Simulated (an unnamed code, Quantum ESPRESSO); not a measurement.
# Mode couplings of Tl (P6_3/mmc) in a second program

What λ does ph.x give for Tl (P6_3/mmc), and how does it hang on the broadening? The first relaxation steps of the session are not shown, so no cell shown is the starting entry, unless a step says so.

Method: DFT PBE, scalar-relativistic, plane waves, PAW, in the first sound run; inputs show where later runs differ, in the unnamed code and Quantum ESPRESSO 7.5.

### Step 1. The cell after earlier relaxation steps

Symmetry: P6_3/mmc, No. 194, hexagonal system. The conventional cell has a = 3.567 Å, b = 3.567 Å, c = 5.682 Å, α = 90.00°, β = 90.00°, γ = 120.00°. Nearest to Tl lie 12 Tl at 3.51 to 3.57 Å.

### Step 2. Tight relaxation

Residual forces and stress shift phonon frequencies, so the cell is relaxed again, with tight thresholds and the mesh and smearing of this input. Earlier relaxation steps are not shown.

input.yaml

```yaml
crystal:
  lattice:
    - [3.5667920959, 0.0, 0.0]
    - [-1.7833960479, 3.0889325651, 0.0]
    - [0.0, 0.0, 5.681913574]
  atoms:
    - { symbol: Tl, position: [0.3333333333, 0.6666666667, 0.25] }
    - { symbol: Tl, position: [0.6666666667, 0.3333333333, 0.75] }
kpoints:
  mp_grid: { grid: [9, 9, 6] }
hamiltonian:
  xc: pbe
scf:
  occupations: { method: methfessel_paxton, width: 0.2 }
output:
  forces: true
  stress: true
  eigenvalues: true
relax:
  adjacent_minimum: "off"
  f_tol: 0.001
  max_steps: 60
  cell: { stress_tol: 0.01 }
```

Launch:

```
> dft run input.yaml --threads 4 --pin off --max-ram 8192MiB --backend cpu --events-out ev --progress --plain --runs-dir out
```

Numbers of over 12 decimals in the logs are rounded to 6 here.

Output:

```text
[the first part of the log is left out]
  E_hartree    = 684.328858
  E_xc         = -461.037373
  E_vxc        = -283.648212  (∫ρ·V_xc dr)
  E_paw        = -20327.946145  (= ΣΔE_a)
  E_vpaw       = -544.929242  (= ΣTr[D̂ρ^β])
  E_aug_tail   = 0.000066  (compensation charges beyond the density's cutoff)
  E_ewald      = -2229.729387
  E_smearing   = 0.002258  (= −TS)
  E_closure    = 0.000000  (closes the sum)
  Σ components = -22888.319254   (vs F -22888.319254, Δ=0.00e0)
--- Forces (eV/Å), atoms counted from 1 ---
  atom   1  Tl    -0.00000000     0.00000000     0.00000000
  atom   2  Tl     0.00000000    -0.00000000     0.00000000
  max |Σ_I F_I| component: 9.25e-18 eV/Å
--- Stress (GPa, compression-positive) ---
       -0.007012       0.000000       0.000000
        0.000000      -0.007012       0.000000
        0.000000       0.000000      -0.006452
  P = ⅓ Tr σ = -0.0068 GPa (-0.068 kbar)
--- Band table (eV; the first three rows and the last of 48) ---
  k-point 0: bands = ["-2.4640", "-2.3024", "-2.2973", "-2.2973", "-2.2555", "-2.2555", "-2.2091", "-2.2091", "-1.9324", "-1.9324", "-0.2766", "4.0908", "6.7128", "16.4905", "16.4905", "18.3954", "18.3954"]
  k-point 1: bands = ["-2.4494", "-2.3182", "-2.3182", "-2.3064", "-2.2683", "-2.2683", "-2.1667", "-2.1667", "-1.9409", "-1.9409", "-0.1347", "3.2769", "7.8126", "16.6048", "16.6048", "17.7001", "18.2665"]
  k-point 2: bands = ["-2.4111", "-2.3341", "-2.3341", "-2.3252", "-2.2977", "-2.2977", "-2.0924", "-2.0924", "-1.9696", "-1.9696", "0.3005", "2.0609", "9.8831", "14.9799", "16.9296", "16.9296", "17.9009"]
  k-point 47: bands = ["-2.4235", "-2.4235", "-2.2417", "-2.2417", "-2.1534", "-2.1534", "-2.1301", "-2.1301", "-1.9232", "-1.9232", "4.9363", "4.9363", "8.4077", "8.4077", "9.4582", "9.4582", "16.3602"]
--- Relaxed structure (3 steps of the walk, 3 accepted, 1 SCFs on fresh bases) ---
  F+E_penalty+E_count = -22888.31925448 eV   max|allowed force component| = 3.701e-17 eV/Å   (the final SCF, on the basis selected at the relaxed cell)
  cell:  # Å, volume = 62.6186 Å³
    - [3.570696, -2.8899175552478617e-11, 0.0]
    - [-1.785348, 3.092313, 0.0]
    - [0.0, 0.0, 5.671093]
  atoms:
    - { symbol: Tl, position: [0.333333, 0.666667, 0.25] }
    - { symbol: Tl, position: [0.666667, 0.333333, 0.75] }
```

Wall time 2.6 s (4 threads of Arm Neoverse V1, shared host); peak memory 0.37 GiB; 9.4 s of CPU time.

Relaxation path:

| step | energy less that of the first step (eV) | largest force component (eV/Å) | pressure (GPa) | volume (Å³) |
| --- | --- | --- | --- | --- |
| 1 | 0.0000 | 0.0000 | -0.01 | 62.60 |
| 2 | 0.0000 | 0.0000 | 0.00 | 62.59 |
| 3 | 0.0000 | 0.0000 | -0.01 | 62.62 |
| 4 | 0.0000 | 0.0000 | -0.01 | 62.62 |

The log counts 1 steps on a newly chosen plane-wave basis, not all of them marked here; energy and pressure can jump at such steps.

| conventional cell, symmetrised | before | after | change |
| --- | --- | --- | --- |
| a (Å) | 3.567 | 3.571 | +0.1 % |
| b (Å) | 3.567 | 3.571 | +0.1 % |
| c (Å) | 5.682 | 5.671 | -0.2 % |
| volume (Å³/atom) | 31.30 | 31.31 | +0.0 % |

Final coordinates:

```cif
data_structure
_symmetry_space_group_name_H-M 'P 1'
_symmetry_Int_Tables_number 1
_cell_length_a 3.5707
_cell_length_b 3.5707
_cell_length_c 5.6711
_cell_angle_alpha 90.000
_cell_angle_beta 90.000
_cell_angle_gamma 120.000
_cell_volume 62.62
loop_
_atom_site_label
_atom_site_type_symbol
_atom_site_fract_x
_atom_site_fract_y
_atom_site_fract_z
_atom_site_occupancy
Tl1 Tl 0.33333 0.66667 0.25000 1
Tl2 Tl 0.66667 0.33333 0.75000 1
```

Numbers from this step:

| Quantity | Value |
| --- | --- |
| pressure | -0.006826 GPa |
| volume per atom | 31.31 Å³ |
| metallic on mesh | yes |
| gap on the k-mesh | 0 eV |

The largest force is now zero by symmetry and the largest stress component 0.0070 GPa.

### Step 3. Second program, ground state

ph.x needs a tightly converged ground state on the same k mesh; the cell is that of the step before.

This step: DFT PBE, scalar-relativistic, plane waves, GBRV ultrasoft pseudopotentials (Quantum ESPRESSO 7.5).

pw.in

```
&control
   calculation = 'scf'
   prefix = 'x'
   outdir = './tmp'
   pseudo_dir = './pseudo'
   tprnfor = .true.
   tstress = .true.
/
&system
   ibrav = 4
   celldm(1) = 6.74763761
   celldm(3) = 1.58823194
   nat = 2
   ntyp = 1
   ecutwfc = 45.0
   ecutrho = 360.0
   occupations = 'smearing'
   smearing = 'fd'
   degauss = 0.00734986
   nbnd = 23
/
&electrons
   conv_thr = 1.0d-11
   mixing_beta = 0.5
/
ATOMIC_SPECIES
 Tl    204.3800  Tl.upf
ATOMIC_POSITIONS crystal
 Tl     0.333333333   0.666666667   0.250000000
 Tl     0.666666667   0.333333333   0.750000000
K_POINTS automatic
 9 9 6 0 0 0
```

Launch:

```
> OMP_NUM_THREADS=1 mpirun -n 4 pw.x -nk 4 -in pw.in > pw.x.log
```

Output:

```text
Program PWSCF v.7.5

     This program is part of the open-source Quantum ESPRESSO suite
     for quantum simulation of materials; please cite
         "P. Giannozzi et al., J. Phys.:Condens. Matter 21 395502 (2009);
         "P. Giannozzi et al., J. Phys.:Condens. Matter 29 465901 (2017);
         "P. Giannozzi et al., J. Chem. Phys. 152 154105 (2020);
     in publications or presentations arising from this work. More details at

     G-vector sticks info
     --------------------
     sticks:   dense  smooth     PW     G-vecs:    dense   smooth      PW
     Sum        1135     559    163                48707    17175    2863

     Using Slab Decomposition

     bravais-lattice index     =            4
     lattice parameter (alat)  =       6.7476  a.u.
     unit-cell volume          =     422.5711 (a.u.)^3
     number of atoms/cell      =            2
     number of atomic types    =            1
     number of electrons       =        26.00
     number of Kohn-Sham states=           23
     kinetic-energy cutoff     =      45.0000  Ry
     charge density cutoff     =     360.0000  Ry
     scf convergence threshold =      1.0E-11
     mixing beta               =       0.5000
     number of iterations used =            8  plain     mixing
     Exchange-correlation= SLA  PW   PBE  PBE
                           (   1   4   3   4   0   0   0)

     celldm(1)=   6.747638  celldm(2)=   0.000000  celldm(3)=   1.588232
     celldm(4)=   0.000000  celldm(5)=   0.000000  celldm(6)=   0.000000

     crystal axes: (cart. coord. in units of alat)
               a(1) = (   1.000000   0.000000   0.000000 )
               a(2) = (  -0.500000   0.866025   0.000000 )
               a(3) = (   0.000000   0.000000   1.588232 )

     reciprocal axes: (cart. coord. in units 2 pi/alat)
               b(1) = (  1.000000  0.577350 -0.000000 )
               b(2) = (  0.000000  1.154701  0.000000 )
               b(3) = (  0.000000 -0.000000  0.629631 )

     PseudoPot. # 1 for Tl read from file:
     ./pseudo/Tl.upf
     Pseudo is Ultrasoft + core correction, Zval = 13.0
     Using radial grid of  899 points,  6 beta functions with:
                l(1) =   0
                l(2) =   0
                l(3) =   1
                l(4) =   1
                l(5) =   2
                l(6) =   2
     Q(r) pseudized with  6 coefficients,  rinner =    1.100   1.100   1.100
                                                       1.100   1.100

     atomic species   valence    mass     pseudopotential
     Tl               13.00   204.38000     Tl( 1.00)

     24 Sym. Ops., with inversion, found (12 have fractional translation)

   Cartesian axes

     site n.     atom                  positions (alat units)
         1        Tl     tau(   1) = (  -0.0000000   0.5773503   0.3970580  )
         2        Tl     tau(   2) = (   0.5000000   0.2886751   1.1911740  )

     number of k points=    48  Fermi-Dirac smearing, width (Ry)=  0.0073
                       cart. coord. in units 2pi/alat
        k(    1) = (   0.0000000   0.0000000   0.0000000), wk =   0.0041152
        k(    2) = (   0.0000000   0.0000000   0.1049385), wk =   0.0082305
        k(    3) = (   0.0000000   0.0000000   0.2098770), wk =   0.0082305
        k(    4) = (   0.0000000   0.0000000  -0.3148155), wk =   0.0041152
        k(    5) = (   0.0000000   0.1283001   0.0000000), wk =   0.0246914
        k(    6) = (   0.0000000   0.1283001   0.1049385), wk =   0.0493827
        k(    7) = (   0.0000000   0.1283001   0.2098770), wk =   0.0493827
        k(    8) = (   0.0000000   0.1283001  -0.3148155), wk =   0.0246914
        k(    9) = (   0.0000000   0.2566001   0.0000000), wk =   0.0246914
        k(   10) = (   0.0000000   0.2566001   0.1049385), wk =   0.0493827
        k(   11) = (   0.0000000   0.2566001   0.2098770), wk =   0.0493827
        k(   12) = (   0.0000000   0.2566001  -0.3148155), wk =   0.0246914
        k(   13) = (   0.0000000   0.3849002   0.0000000), wk =   0.0246914
        k(   14) = (   0.0000000   0.3849002   0.1049385), wk =   0.0493827
        k(   15) = (   0.0000000   0.3849002   0.2098770), wk =   0.0493827
        k(   16) = (   0.0000000   0.3849002  -0.3148155), wk =   0.0246914
[...]
k(   41) = (   0.2222222   0.5132002   0.0000000), wk =   0.0493827
        k(   42) = (   0.2222222   0.5132002   0.1049385), wk =   0.0987654
        k(   43) = (   0.2222222   0.5132002   0.2098770), wk =   0.0987654
        k(   44) = (   0.2222222   0.5132002  -0.3148155), wk =   0.0493827
        k(   45) = (   0.3333333   0.5773503   0.0000000), wk =   0.0082305
        k(   46) = (   0.3333333   0.5773503   0.1049385), wk =   0.0164609
        k(   47) = (   0.3333333   0.5773503   0.2098770), wk =   0.0164609
        k(   48) = (   0.3333333   0.5773503  -0.3148155), wk =   0.0082305

     Dense  grid:    48707 G-vectors     FFT dimensions: (  45,  45,  72)

     Smooth grid:    17175 G-vectors     FFT dimensions: (  30,  30,  48)

     Check: negative core charge=   -0.000002

     Initial potential from superposition of free atoms

     starting charge      25.9903, renormalised to      26.0000

     negative rho (up, down):  1.028E-01 0.000E+00
     Starting wfcs are   18 randomized atomic wfcs +    5 random wfcs

     Self-consistent Calculation

     iteration #  1     ecut=    45.00 Ry     beta= 0.50
     Davidson diagonalization with overlap
     ethr =  1.00E-02,  avg # of iterations =  6.5

     Threshold (ethr) on eigenvalues was too large:
     Diagonalizing with lowered threshold

     Davidson diagonalization with overlap
     c_bands:  1 eigenvalues not converged
     ethr =  3.31E-05,  avg # of iterations = 11.0

     negative rho (up, down):  1.034E-01 0.000E+00

     total energy              =    -289.93265485 Ry
     estimated scf accuracy    <       0.00918573 Ry

     iteration #  2     ecut=    45.00 Ry     beta= 0.50
     Davidson diagonalization with overlap
     ethr =  3.53E-05,  avg # of iterations =  2.0

     negative rho (up, down):  1.041E-01 0.000E+00

     total energy              =    -289.93426522 Ry
     estimated scf accuracy    <       0.00039441 Ry

     iteration #  3     ecut=    45.00 Ry     beta= 0.50
     Davidson diagonalization with overlap
     ethr =  1.52E-06,  avg # of iterations =  6.6

     negative rho (up, down):  1.048E-01 0.000E+00

     total energy              =    -289.93436303 Ry
     estimated scf accuracy    <       0.00008916 Ry

     iteration #  4     ecut=    45.00 Ry     beta= 0.50
[...]
iteration # 10     ecut=    45.00 Ry     beta= 0.50
     Davidson diagonalization with overlap
     ethr =  5.02E-13,  avg # of iterations =  2.0

     negative rho (up, down):  1.048E-01 0.000E+00

     End of self-consistent calculation

          k = 0.0000 0.0000 0.0000 (  2165 PWs)   bands (ev):

    -2.1578  -1.9965  -1.9902  -1.9902  -1.9484  -1.9484  -1.9032  -1.9032
    -1.6270  -1.6270   0.0161   4.3788   7.0124  16.7862  16.7862  18.6915
    18.6915  19.5139  19.6848  19.6962  22.0624  23.3275  23.3277

          k = 0.0000 0.0000 0.1049 (  2147 PWs)   bands (ev):

    -2.1433  -2.0112  -2.0112  -2.0005  -1.9611  -1.9611  -1.8606  -1.8606
    -1.6354  -1.6354   0.1579   3.5668   8.1105  16.9004  16.9004  17.9944
    18.5620  18.5620  19.5651  19.7028  21.7798  22.7371  22.9313

          k = 0.0000 0.0000 0.2099 (  2141 PWs)   bands (ev):

    -2.1050  -2.0271  -2.0271  -2.0192  -1.9906  -1.9906  -1.7865  -1.7865
    -1.6639  -1.6639   0.5927   2.3518  10.1806  15.2768  17.2247  17.2247
    18.1956  18.1956  19.6782  19.7455  21.4131  21.8655  22.5322

          k = 0.0000 0.0000-0.3148 (  2134 PWs)   bands (ev):

    -2.0575  -2.0575  -2.0181  -2.0181  -2.0181  -2.0181  -1.7159  -1.7159
    -1.7159  -1.7159   1.3297   1.3297  12.6136  12.6136  17.6969  17.6969
    17.6969  17.6969  19.7596  19.7596  21.3977  21.3977  22.5047

          k = 0.0000 0.1283 0.0000 (  2153 PWs)   bands (ev):

    -2.1344  -2.0315  -1.9538  -1.9496  -1.9354  -1.9257  -1.9214  -1.9103
    -1.6627  -1.6194   0.2295   4.5181   7.2805  14.7213  15.9510  17.2701
    19.0159  19.3120  19.6571  20.7677  21.3616  21.9314  23.0797

          k = 0.0000 0.1283 0.1049 (  2164 PWs)   bands (ev):

    -2.1231  -2.0281  -1.9885  -1.9815  -1.9624  -1.9233  -1.8667  -1.8628
    -1.6705  -1.6295   0.3728   3.7448   8.3304  14.8582  16.0922  16.9250
    18.1132  18.6798  19.2767  20.4011  21.7362  22.0160  22.8348

          k = 0.0000 0.1283 0.2099 (  2155 PWs)   bands (ev):

    -2.0948  -2.0345  -2.0110  -1.9959  -1.9874  -1.9536  -1.7966  -1.7901
    -1.6959  -1.6619   0.8097   2.5562  10.3418  15.1183  15.3133  16.5041
    16.7840  17.9356  18.9552  19.7379  22.0982  22.8069  22.9145

          k = 0.0000 0.1283-0.3148 (  2146 PWs)   bands (ev):

    -2.0617  -2.0617  -2.0054  -2.0054  -1.9834  -1.9834  -1.7395  -1.7395
    -1.7175  -1.7175   1.5447   1.5447  12.6919  12.6919  15.9216  15.9216
    17.1474  17.1474  19.2025  19.2025  22.5065  22.5065  23.2733

          k = 0.0000 0.2566 0.0000 (  2149 PWs)   bands (ev):

[...]
17.5118  18.2923  18.5488  20.3404  21.6527  21.7928  22.7922

          k = 0.0000 0.2566 0.1049 (  2158 PWs)   bands (ev):

[...]
17.4016  18.0530  18.4508  19.8051  20.6501  22.6049  23.4378

          k = 0.0000 0.2566 0.2099 (  2144 PWs)   bands (ev):

[...]
16.1723  17.0761  18.0873  19.1242  21.4874  23.7817  24.4937

          k = 0.0000 0.2566-0.3148 (  2152 PWs)   bands (ev):

[...]
16.1161  16.1161  18.4552  18.4552  23.4099  23.4099  24.5632

          k = 0.0000 0.3849 0.0000 (  2170 PWs)   bands (ev):

[...]
15.3183  17.5407  17.7012  19.4806  21.5695  22.4419  22.8871

          k = 0.0000 0.3849 0.1049 (  2160 PWs)   bands (ev):

[...]
15.9055  17.2142  17.6871  18.9335  21.1792  22.3878  23.0740

          k = 0.0000 0.3849 0.2099 (  2149 PWs)   bands (ev):

[...]
16.1469  16.2227  17.6429  18.5538  20.0179  23.4785  24.0821

          k = 0.0000 0.3849-0.3148 (  2154 PWs)   bands (ev):

[...]
15.2239  15.2239  17.9791  17.9791  21.3893  21.3893  25.8896

          k = 0.0000 0.5132 0.0000 (  2164 PWs)   bands (ev):

[...]
k = 0.0000 0.5132 0.1049 (  2159 PWs)   bands (ev):

[...]
k = 0.0000 0.5132 0.2099 (  2155 PWs)   bands (ev):

[...]
k = 0.0000 0.5132-0.3148 (  2150 PWs)   bands (ev):

[...]
k = 0.1111 0.1925 0.0000 (  2169 PWs)   bands (ev):

[...]
k = 0.1111 0.1925-0.3148 (  2146 PWs)   bands (ev):

[...]
k = 0.1111 0.3208-0.3148 (  2138 PWs)   bands (ev):

[...]
k = 0.1111 0.4491-0.3148 (  2152 PWs)   bands (ev):

[...]
k = 0.1111 0.5774-0.3148 (  2146 PWs)   bands (ev):

[...]
k = 0.2222 0.3849 0.1049 (  2150 PWs)   bands (ev):

[...]
k = 0.2222 0.3849 0.2099 (  2149 PWs)   bands (ev):

[...]
k = 0.2222 0.3849-0.3148 (  2156 PWs)   bands (ev):

[...]
k = 0.2222 0.5132 0.0000 (  2159 PWs)   bands (ev):

[...]
13.4917  13.6790  16.5316  21.3946  24.5440  24.8671  25.6113

          k = 0.2222 0.5132 0.1049 (  2155 PWs)   bands (ev):

[...]
13.0881  14.6066  17.3039  21.4864  22.9560  24.4659  24.5634

          k = 0.2222 0.5132 0.2099 (  2165 PWs)   bands (ev):

[...]
14.4787  16.1383  18.8072  20.8125  21.7055  22.1848  23.5338

          k = 0.2222 0.5132-0.3148 (  2168 PWs)   bands (ev):

[...]
16.2169  16.2169  19.9990  19.9990  21.2029  21.2029  22.8931

          k = 0.3333 0.5774 0.0000 (  2151 PWs)   bands (ev):

    -2.2011  -1.9935  -1.9935  -1.9312  -1.9312  -1.8928  -1.7770  -1.6592
    -1.6592  -1.6143   4.8132   4.8132   8.3564  11.0912  11.0912  12.1922
    12.4504  12.4504  15.8606  24.3380  24.3380  24.5014  26.1952

          k = 0.3333 0.5774 0.1049 (  2154 PWs)   bands (ev):

    -2.1664  -2.0422  -2.0422  -1.8923  -1.8923  -1.8865  -1.7841  -1.6566
    -1.6490  -1.6490   4.9002   4.9002   8.5248  10.1285  10.1285  11.6792
    13.6986  13.6986  16.5655  24.2465  24.2465  24.4854  24.4855

          k = 0.3333 0.5774 0.2099 (  2181 PWs)   bands (ev):

    -2.0967  -2.0967  -2.0695  -1.8732  -1.8577  -1.8577  -1.8029  -1.7647
    -1.6283  -1.6283   5.1007   5.1007   9.0111   9.1126   9.1126  10.7079
    15.5272  15.5272  18.1194  21.8706  21.8706  22.2256  24.7955

          k = 0.3333 0.5774-0.3148 (  2160 PWs)   bands (ev):

    -2.1174  -2.1174  -1.9357  -1.9357  -1.8467  -1.8467  -1.8234  -1.8234
    -1.6179  -1.6179   5.2198   5.2198   8.7107   8.7107   9.7651   9.7651
    16.6550  16.6550  20.0528  20.0528  20.5445  20.5445  25.3730

     the Fermi energy is     9.5396 ev

!    total energy              =    -289.93437671 Ry
     estimated scf accuracy    <          3.1E-12 Ry
     smearing contrib. (-TS)   =      -0.00184343 Ry
     internal energy E=F+TS    =    -289.93253327 Ry

     The total energy is F=E-TS. E is the sum of the following terms:
     one-electron contribution =     -46.54555029 Ry
     hartree contribution      =      44.64689914 Ry
     xc contribution           =    -124.15179509 Ry
     ewald contribution        =    -163.88208705 Ry

     convergence has been achieved in  10 iterations

     negative rho (up, down):  1.048E-01 0.000E+00

     Forces acting on atoms (cartesian axes, Ry/au):

     atom    1 type  1   force =     0.00000000   -0.00000000    0.00000000
     atom    2 type  1   force =     0.00000000    0.00000000    0.00000000

     Total force =     0.000000     Total SCF correction =     0.000000

     Computing stress (Cartesian axis) and pressure

     negative rho (up, down):  1.048E-01 0.000E+00
          total   stress  (Ry/bohr**3)                   (kbar)     P=       -1.85
  -0.00000935  -0.00000000   0.00000000           -1.38       -0.00        0.00
  -0.00000000  -0.00000935   0.00000000           -0.00       -1.38        0.00
   0.00000000   0.00000000  -0.00001908            0.00        0.00       -2.81

     Writing all to output data dir ./tmp/x.save/ :
     XML data file, charge density, pseudopotentials, collected wavefunctions

   JOB DONE.
```

Hardware: 4 MPI ranks.

Numbers from this step:

```
pressure : -0.1857 GPa
```

With these potentials, mesh and smearing the cell is at -0.19 GPa.

(Continued in part 2 of 5.)

[Logs are printed without paths, hosts, clocks, repeated set-up lines and the standing remarks that a program may print on its own settings, such as how far it seeks lower states.]

[Hosts, paths, dates, database ids (printed as entryN), source tags and the programs' standing remarks are cut or masked in the printed files.]
